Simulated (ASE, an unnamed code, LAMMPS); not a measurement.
# How settings change the result for Σ7 (132)[11-2] symmetric tilt boundary in AlFe (336 atoms)

One fixed geometry of Σ7 (132)[11-2] symmetric tilt boundary in AlFe (336 atoms) is solved on a ladder of settings. A setting counts as converged where the r.m.s. difference of forces stays under 1 % of the r.m.s. force.

Program: the unnamed code. Level of theory: Kohn-Sham DFT, PBE, PAW (set soft_2), plane waves. Results are calculated unless marked as measured.

Report form: the programs' logs are mostly left out.

## Step 1: Set-up

The cell holds 336 atoms: 168 Fe and 168 Al. Its edges and angles: a = 7.126 Å, b = 13.331 Å, c = 42.514 Å, α = 90.0°, β = 90.0°, γ = 90.0°. It derives from AlFe (CsCl-type). CsCl-type AlFe (a = 2.909 Å); two grains mirrored in (132), tilt axis [11-2]; 1 x 1 boundary periods, 2 lattice periods a grain, two boundaries a cell, upper grain shifted by [0.5, 0.299] of the boundary cell and opened by 0.54 Å, no atom removed; annealed from 600 K for 5 ps and minimised with a classical potential (one cell length free). Regions: lower grain, 168 atoms (84 Fe and 84 Al); upper grain, 168 atoms (84 Fe and 84 Al).

Before any run, some limits are plain. The host structure and its lattice constant were typed by rule, without a check against the phase diagram.

## Step 2: How the cell was made

A classical potential prepares the built cell, by minimisation and a short run of dynamics.

This step: classical potential: EAM (Mendelev, Srolovitz, Ackland and Han, J. Mater. Res. 20, 208 (2005)) (LAMMPS stable Jul 2025 - Update 4).

in.lammps

```
units metal
atom_style atomic
boundary p p p
atom_modify map array
read_data structure.data
pair_style eam/fs
pair_coeff * * AlFe_mm.eam.fs Al Fe
thermo_style custom step temp pe press lx ly lz fmax
thermo 200
timestep 0.001
velocity all create 600 10110 dist gaussian
fix md all nvt temp 600 10 0.1
run 5000
unfix md
min_style cg
minimize 0 1e-4 3000 30000
fix box all box/relax z 0.0 vmax 0.001
minimize 0 1e-4 3000 30000
unfix box
minimize 0 1e-4 2000 20000
write_data relaxed.data nocoeff
```

The run is started by

```console
$ lmp -in in.lammps -log log.lammps -screen none -nocite
```

## Step 3: Plane-wave single point

This run is the reference for what follows, at a cutoff of 420 eV.

input.yaml

```yaml
crystal:
  lattice:
    - [7.12557, 0.0, 0.0]
    - [0.0, 13.33071, 0.0]
    - [0.0, 0.0, 42.51366]
  atoms:
    - { symbol: Fe, position: [0.11844, 0.81102, 0.03227], spin: 2.3 }
    - { symbol: Al, position: [0.10496, 0.74237, 0.09041] }
    - { symbol: Fe, position: [0.60187, 0.95539, 0.05769], spin: 2.3 }
    - { symbol: Al, position: [0.60216, 0.87701, 0.10987] }
    - { symbol: Fe, position: [0.2715, 0.90919, 0.09073], spin: 2.3 }
    - { symbol: Al, position: [0.26725, 0.83089, 0.14445] }
    - { symbol: Fe, position: [0.93303, 0.85134, 0.12848], spin: 2.3 }
    - { symbol: Al, position: [0.92941, 0.77819, 0.1809] }
    - { symbol: Fe, position: [0.09606, 0.94492, 0.18086], spin: 2.3 }
    - { symbol: Al, position: [0.09227, 0.8716, 0.23368] }
    - { symbol: Fe, position: [0.60636, 0.67155, 0.026], spin: 2.3 }
    - { symbol: Al, position: [0.60395, 0.58752, 0.07609] }
    - { symbol: Fe, position: [0.26854, 0.62206, 0.05769], spin: 2.3 }
    - { symbol: Al, position: [0.26883, 0.54368, 0.10987] }
    - { symbol: Fe, position: [0.93816, 0.57586, 0.09073], spin: 2.3 }
    - { symbol: Al, position: [0.93392, 0.49756, 0.14445] }
    - { symbol: Fe, position: [0.77108, 0.75267, 0.07583], spin: 2.3 }
    - { symbol: Al, position: [0.7655, 0.68486, 0.12841] }
    - { symbol: Fe, position: [0.43392, 0.71055, 0.11012], spin: 2.3 }
    - { symbol: Al, position: [0.43054, 0.63745, 0.16302] }
    - { symbol: Fe, position: [0.10051, 0.66419, 0.14434], spin: 2.3 }
    - { symbol: Al, position: [0.09559, 0.58919, 0.19788] }
    - { symbol: Fe, position: [0.59727, 0.80424, 0.16297], spin: 2.3 }
    - { symbol: Al, position: [0.59377, 0.73022, 0.2158] }
    - { symbol: Fe, position: [0.26231, 0.75584, 0.1979], spin: 2.3 }
    - { symbol: Al, position: [0.25797, 0.68104, 0.25107] }
    - { symbol: Fe, position: [0.92563, 0.70491, 0.23369], spin: 2.3 }
    - { symbol: Al, position: [0.92182, 0.63097, 0.28659] }
    - { symbol: Fe, position: [0.76039, 0.89688, 0.21582], spin: 2.3 }
    - { symbol: Al, position: [0.75669, 0.82334, 0.26864] }
    - { symbol: Fe, position: [0.42461, 0.8477, 0.25106], spin: 2.3 }
    - { symbol: Al, position: [0.42032, 0.7732, 0.30421] }
    [... 298 atom lines left out ...]
    - { symbol: Fe, position: [0.22872, 0.38977, 0.59073], spin: 2.3 }
    - { symbol: Al, position: [0.21743, 0.32164, 0.53305] }
    - { symbol: Fe, position: [0.89834, 0.34357, 0.55769], spin: 2.3 }
    - { symbol: Al, position: [0.94492, 0.32223, 0.00028] }
    - { symbol: Fe, position: [0.38177, 0.48794, 0.53227], spin: 2.3 }
    - { symbol: Al, position: [0.41046, 0.42049, 0.97694] }
magnetization:
  spin_polarized: true
kpoints:
  mp_grid: { grid: [3, 2, 1] }
hamiltonian:
  xc: pbe
scf:
  occupations: { method: fermi_dirac, width: 0.1 }
output:
  forces: true
  stress: true
  populations: true
  dos:
    method: { smearing: { sigma: 0.08 } }
    de: 0.1
    projected: { site_lists: { Al: [Al], Fe: [Fe] } }
  eigenvalues: true
  write_density: true
  write_potential: true
  volumetric_format: npy
  elf: true
```

The run is started by

```console
$ dft run input.yaml --threads 32 --pin off --max-ram 143360MiB --backend cuda --events-out ev --progress --plain --runs-dir out
```

Elapsed: 2.4 min, on 1 × NVIDIA GB200 with 32 threads of Arm Neoverse V2, shared host; peak memory 15 GiB; 7.2 min of CPU time.

That memory is the host's. Forces of this run were stored rounded, and per-atom blocks of the log weren't kept.

The program notes that it cut back its plan to fit the GPU's memory, it cut back its work space to fit the memory limit and positions were snapped to a detected symmetry.

The run gave:

```
free energy                             : -843117.9715 eV
free energy per atom                    : -2509.2797 eV/atom
SCF cycles                              : 75
pressure                                : 0.9796 GPa
r.m.s. force component                  : 0.1516 eV/Å
longest force                           : 0.6425 eV/Å
Fermi energy                            : 13.98 eV
levels partly filled by over 2 per cent : 1129
total moment                            : 135.9 μB
absolute moment                         : 157.2 μB
spilling of the projection              : 0.008372
```

The r.m.s. force component of 0.15 eV/Å and the pressure of 0.98 GPa set the scale for the differences below.

## Step 4: Cutoff 300 eV

A lower cutoff means fewer plane waves; the question is what that does to the forces. It goes from 420 to 300 eV.

input.yaml, the sections that differ from step 3:

```yaml
output:
  forces: true
  stress: true
  populations: true
  dos:
    method: { smearing: { sigma: 0.15 } }
    de: 0.1
    projected: { site_lists: { Al: [Al], Fe: [Fe] } }
  eigenvalues: true
basis:
  ecutwfc: "300 eV"
# crystal, magnetization, kpoints, hamiltonian, scf: as in step 3
```

Run time: 95 s. Hardware: 1 × NVIDIA GB200 with 32 threads; peak memory 10 GiB; 8 min of CPU time.

That memory is the host's.

The program notes that the cutoff lies under the one recommended for these potentials.

Forces differ from the reference by 33 meV/Å r.m.s., 22 % of their size, far over a tolerance of 1 %; the energy by +235 meV/atom and the pressure by +2.7 GPa. The setting is coarser than the default on purpose.

## Step 5: Γ point alone

Dropping to Γ tests how far the cell itself samples the zone.

Edit input.yaml of step 4 so:

```diff
@@ -10,3 +10,3 @@
 kpoints:
-  mp_grid: { grid: [3, 2, 1] }
+  mp_grid: { grid: [1, 1, 1] }
 hamiltonian:
@@ -24,3 +24 @@
   eigenvalues: true
-basis:
-  ecutwfc: "300 eV"
```

Run time: 2.2 min. Hardware: 1 × NVIDIA GB200 with 32 threads; peak memory 9.5 GiB; 8.6 min of CPU time.

That memory is the host's; the program planned up to 33.8 GiB on the GPU.

The program notes that the stability of the SCF solution was not settled.

Forces differ from the reference by 29 meV/Å r.m.s., 19 % of their size; the energy by -28 meV/atom and the pressure by -0.18 GPa. The magnetic state differs (moment 133.0 against 135.9 μB), so this needn't be the setting's effect alone.

## Step 6: Cost against change

Differences are against the plane-wave reference (Kohn-Sham DFT, PBE, PAW (set soft_2), plane waves), whose r.m.s. force component is 0.152 eV/Å. Energies are set beside the reference only for runs with its functional, potentials and electron count. The program adds a Pulay correction for the finite basis to its stress, so pressure follows the cutoff otherwise than in a code without one. Times are for 1 × NVIDIA GB200 with 32 threads of Arm Neoverse V2, shared host. The reference's time includes ELF and grids, which some other runs skip.

```csv
run,"Δ force, r.m.s. (meV/Å)",share of r.m.s. force (%),Δ energy (meV/atom),Δ pressure (GPa),cycles,time,host memory (GiB),moment (μB)
reference,-,-,-,-,75,2.4 min,15,135.9
cutoff 300 eV,33.4,22.0,235,2.71,76,95 s,10,138.5
Γ point alone †,28.8,19.0,-27.6,-0.182,80,2.2 min,9.5,133.0
```

† The run ended on another magnetic state or by a fallback minimiser, so its differences needn't be the setting's alone.

## Step 7: What the reference run shows

With the settings judged, the reference run is read for its physics.

Neighbours are counted within 3.38 Å (Al-Al), 3.38 Å (Al-Fe), 3.38 Å (Fe-Fe), cutoffs set anew for this text.

Length of the force by element and coordination:

```csv
element,coordination,atoms,mean length of the force (eV/Å),spread,least,most
Al,all,168,0.159,0.172,0.0035,0.511
Al,12,12,0.335,0.019,0.316,0.354
Al,13,12,0.401,0.110,0.292,0.511
Al,14,144,0.124,0.158,0.0035,0.480
Fe,all,168,0.186,0.220,0.005,0.642
Fe,12,12,0.497,0.0834,0.413,0.580
Fe,13,12,0.455,0.0384,0.417,0.494
Fe,14,144,0.138,0.198,0.005,0.642
```

By region:

```csv
region,atoms,mean length of the force (eV/Å)
lower grain,168,0.173
upper grain,168,0.173
```

Magnetic moments by element and coordination:

```csv
element,coordination,atoms,mean moment (μB),spread,least,most
Al,all,168,-0.0283,0.0051,-0.0459,-0.022
Al,12,12,-0.0308,6.0e-4,-0.0314,-0.0301
Al,13,12,-0.0349,0.0051,-0.04,-0.0298
Al,14,144,-0.0276,0.0049,-0.0459,-0.022
Fe,all,168,0.845,0.389,0.177,1.72
Fe,12,12,1.62,0.036,1.59,1.66
Fe,13,12,1.52,0.178,1.34,1.70
Fe,14,144,0.724,0.266,0.177,1.72
```

Density of states as counts of states in windows of 1 eV (from the Fermi level), total and some projections:

```csv
from (eV),to (eV),total up,total down,Fe d,Al p,Al s,Fe s
-14,-11,0.0,0.0,0.0,0.0,0.0,0.0
-11,-10,2.9,2.9,0.0,0.6,2.3,3.0
-10,-9,13.3,13.3,0.1,6.8,9.4,10.1
-9,-8,21.8,21.6,0.8,16.0,14.7,11.4
-8,-7,28.0,27.7,2.6,23.3,19.2,9.8
-7,-6,34.1,32.9,6.7,27.0,24.8,7.5
-6,-5,54.1,47.2,24.6,37.0,31.8,6.5
-5,-4,50.6,49.4,35.0,37.4,19.5,6.8
-4,-3,115.6,78.4,97.2,70.0,12.9,11.5
-3,-2,181.9,139.2,222.1,82.8,6.1,4.4
-2,-1,262.3,155.4,362.7,37.8,1.7,7.7
-1,0,227.4,290.2,466.6,30.6,2.1,6.8
0,1,73.5,146.9,183.9,23.5,2.0,3.9
1,2,68.8,107.6,116.5,40.8,6.3,6.0
2,3,36.4,47.0,32.5,32.4,6.8,3.6
3,4,56.3,43.4,24.2,25.3,15.7,21.0
4,5,76.4,79.6,31.6,40.5,42.8,22.9
```

The curve was stored every 0.100 eV, coarse against its broadening of 0.08 eV, so these counts are rough.

The stored curve holds about 1850 of the 3192 electrons; the rest, give or take the few that broadening carries across the Fermi level, lie in deeper levels below its range.

Not all projections were asked for or kept, so they needn't add up to the total.

The levels nearest the highest filled one (over half full), pooled over k-points and spins:

```csv
level less the highest filled one (eV),occupation
-0.0038,0.51
-0.0029,0.507
-0.0022,0.506
-0.0018,0.505
-3.0e-4,0.501
0,0.5
0.0025,0.494
0.0025,0.494
0.0033,0.492
0.0043,0.49
0.0045,0.489
0.0045,0.489
```

Planar average of the electrostatic potential energy along the normal, with the Fermi level as zero, after a running mean with a triangular window 4 Å wide at its base:

```csv
height (Å),potential energy (eV)
0.0,-7.12
1.2,-7.56
2.4,-7.67
3.7,-7.73
4.9,-7.72
6.1,-7.72
7.2,-7.71
8.4,-7.71
9.7,-7.71
10.9,-7.72
12.1,-7.72
13.3,-7.71
14.5,-7.71
15.8,-7.70
17.0,-7.74
18.2,-7.72
19.3,-7.77
20.5,-7.31
21.8,-7.28
23.0,-7.68
24.2,-7.69
25.4,-7.76
26.6,-7.70
27.9,-7.72
29.1,-7.71
30.3,-7.71
31.4,-7.72
32.6,-7.71
34.0,-7.72
35.1,-7.71
36.3,-7.71
37.5,-7.72
38.7,-7.73
40.0,-7.75
41.2,-7.60
42.4,-7.13
```

Forces differ by site in this geometry: Al atoms with 13 neighbours bear 0.40 eV/Å on average, against 0.12 eV/Å for those with 14. The cell holds a total moment of 136 μB; no search proves this magnetic order the lowest. Within 0.4 eV of the Fermi level the largest share is Fe d (91 % of the projected weight).

## Step 8: Structure statistics

These statistics describe the geometry on which the runs were made.

Density 5.72 g/cm³, 12.02 Å³ an atom.

Pair distribution functions g(r), in bins of 0.1 Å:

```csv
r (Å),total,Al-Al,Al-Fe,Fe-Fe
2.25,0.00,0.00,0.00,0.00
2.35,0.37,0.00,0.62,0.25
2.45,5.51,0.23,10.90,0.00
2.55,5.88,0.00,11.60,0.42
2.65,0.73,0.98,0.79,0.38
2.75,0.54,0.72,0.18,1.08
2.85,3.21,6.59,0.00,6.25
2.95,2.02,3.97,0.00,4.13
3.05,0.48,0.89,0.00,1.03
3.15,0.14,0.27,0.00,0.27
3.25,0.03,0.13,0.00,0.00
3.35,0.03,0.00,0.06,0.00
3.45,0.06,0.12,0.06,0.00
3.55,0.06,0.00,0.06,0.11
3.65,0.10,0.00,0.20,0.00
3.75,0.14,0.29,0.05,0.19
3.85,0.21,0.55,0.00,0.28
3.95,0.74,1.30,0.00,1.66
4.05,3.05,5.98,0.00,6.24
4.15,2.08,4.32,0.12,3.75
4.25,0.21,0.30,0.04,0.45
4.35,0.27,0.21,0.29,0.29
4.45,0.47,0.27,0.48,0.62
4.55,0.48,0.33,0.76,0.07
4.65,1.64,0.06,3.21,0.06
4.75,3.47,0.12,6.78,0.18
4.85,3.20,0.64,5.81,0.52
4.95,1.68,2.22,1.12,2.28
5.05,1.63,2.76,0.48,2.81
5.15,0.21,0.21,0.21,0.20
5.25,0.10,0.10,0.07,0.15
5.35,0.19,0.19,0.17,0.24
5.45,0.17,0.23,0.16,0.14
5.55,0.10,0.18,0.09,0.04
5.65,0.45,0.82,0.06,0.86
5.75,0.37,0.66,0.04,0.74
5.85,0.63,1.20,0.04,1.24
5.95,0.36,0.50,0.21,0.50
6.05,0.35,0.23,0.54,0.11
6.15,1.11,0.43,1.82,0.36
6.25,2.10,0.80,3.40,0.80
6.35,3.33,2.27,4.31,2.44
6.45,1.81,3.09,0.51,3.15
6.55,1.48,2.94,0.13,2.72
```

Neighbours by pair of elements; one cutoff, the widest of the pairs' first minima of g(r), serves all pairs of this metal (cutoffs were set anew for this text, so counts can differ from the run's own analysis):

```csv
pair A-B,cutoff (Å),bonds,mean length (Å),spread (Å),shortest (Å),B about A,A about B
Al-Al,3.38,498,2.87,0.119,2.43,5.93,5.93
Al-Fe,3.38,1320,2.5,0.051,2.33,7.86,7.86
Fe-Fe,3.38,498,2.87,0.124,2.33,5.93,5.93
```

How many atoms have how many bonded neighbours:

```csv
element,mean,12,13,14
Al,13.8,12,12,144
Fe,13.8,12,12,144
```

For some of the pairs, g(r) has its first main peak near 2.88 Å (Al-Al), 2.50 Å (Al-Fe) and 2.88 Å (Fe-Fe). By these cutoffs 86 % of Al atoms have 14 and 86 % of Fe atoms have 14 bonded neighbours.

The surroundings of Fe87, which has 12 bonded neighbours where the commonest count for Fe is 14, nearest first, numbered as they follow in the input and with coordinates relative to it.

```csv
atom,x,y,z,distance (Å),bonds,moment (μB),Fx,Fy,Fz (eV/Å)
Fe87,0.00,0.00,0.00,0.00,12,1.66,0.031,-0.055,-0.577
Fe181,-0.11,-1.18,-2.00,2.32,12,1.59,0.169,-0.186,0.328
Al88,-0.02,-1.12,2.13,2.41,14,-0.03,-0.038,0.039,0.350
Al168,-1.21,1.57,1.37,2.41,14,-0.03,-0.165,0.030,0.347
Al166,2.44,-0.37,0.30,2.49,14,-0.05,0.001,-0.142,0.386
Al84,-1.16,-2.24,0.06,2.52,12,-0.03,-0.011,0.175,0.263
Al156,1.22,2.21,0.06,2.52,12,-0.03,-0.011,0.175,0.263
Fe169,-1.17,2.02,-1.03,2.55,13,1.70,-0.079,-0.348,0.215
Al254,0.98,1.10,-2.09,2.55,12,-0.03,0.138,-0.001,-0.326
Al250,-2.34,-0.21,-1.09,2.59,13,-0.04,-0.076,0.221,0.175
Fe91,1.17,1.08,2.12,2.65,14,0.81,-0.047,-0.100,-0.239
Fe3,-2.41,-0.66,1.35,2.84,14,0.18,-0.098,-0.033,-0.488
Fe1,1.27,-2.58,0.27,2.89,14,1.72,0.355,0.187,-0.502
```

The column of bonds counts only the pairs Al-Al within 3.38 Å, Al-Fe within 3.38 Å, Fe-Fe within 3.38 Å; other neighbours, such as metal atoms beside each other in a compound, aren't counted, and periodic images can show an atom twice.

## Step 9: Results

```yaml
free_energy_per_atom: -2509.2797 eV/atom
density: 5.722 g/cm³
pressure: 0.9796 GPa
r_m_s_force_component: 0.1516 eV/Å
wall_time_of_the_3_dft_runs: 6.2 min
```

What this shows: No finished run tests a higher cutoff or a denser k-mesh on its own, so convergence there is open, and in a cell without a clear gap sampling can be the largest error. Of the numerical variants, cutoff 300 eV (22 %) lies over 1 %. Γ point alone (19 %) can't be judged, since the magnetic state or the way of reaching it differed too.

1129 levels are partly filled, by over 2 % (on the run's k-points), as in a metal. Forces differ by site in this geometry: Al atoms with 13 neighbours bear 0.40 eV/Å on average, against 0.12 eV/Å for those with 14. Counting bonds as in the table, 86 % of Al atoms have 14 and 86 % of Fe atoms have 14 bonded neighbours.

**Limits.** The geometry was minimised with a classical potential after classical dynamics and isn't relaxed at this level: its force components are 0.15 eV/Å r.m.s. The run was spin polarised, started with 168 parallel moments, ending at 135.9 μB in the cell; that starting order needn't be the real material's, and it bears on forces, charges and levels. The stress is far from hydrostatic: its diagonal is -1.4, -0.9, 5.2 GPa, compression counted positive.

[Logs are printed without paths, hosts, clocks, repeated set-up lines and the standing remarks that a program may print on its own settings, such as how far it seeks lower states.]

[Hosts, paths, dates, database ids (printed as entryN), source tags and the programs' standing remarks are cut or masked in the printed files.]
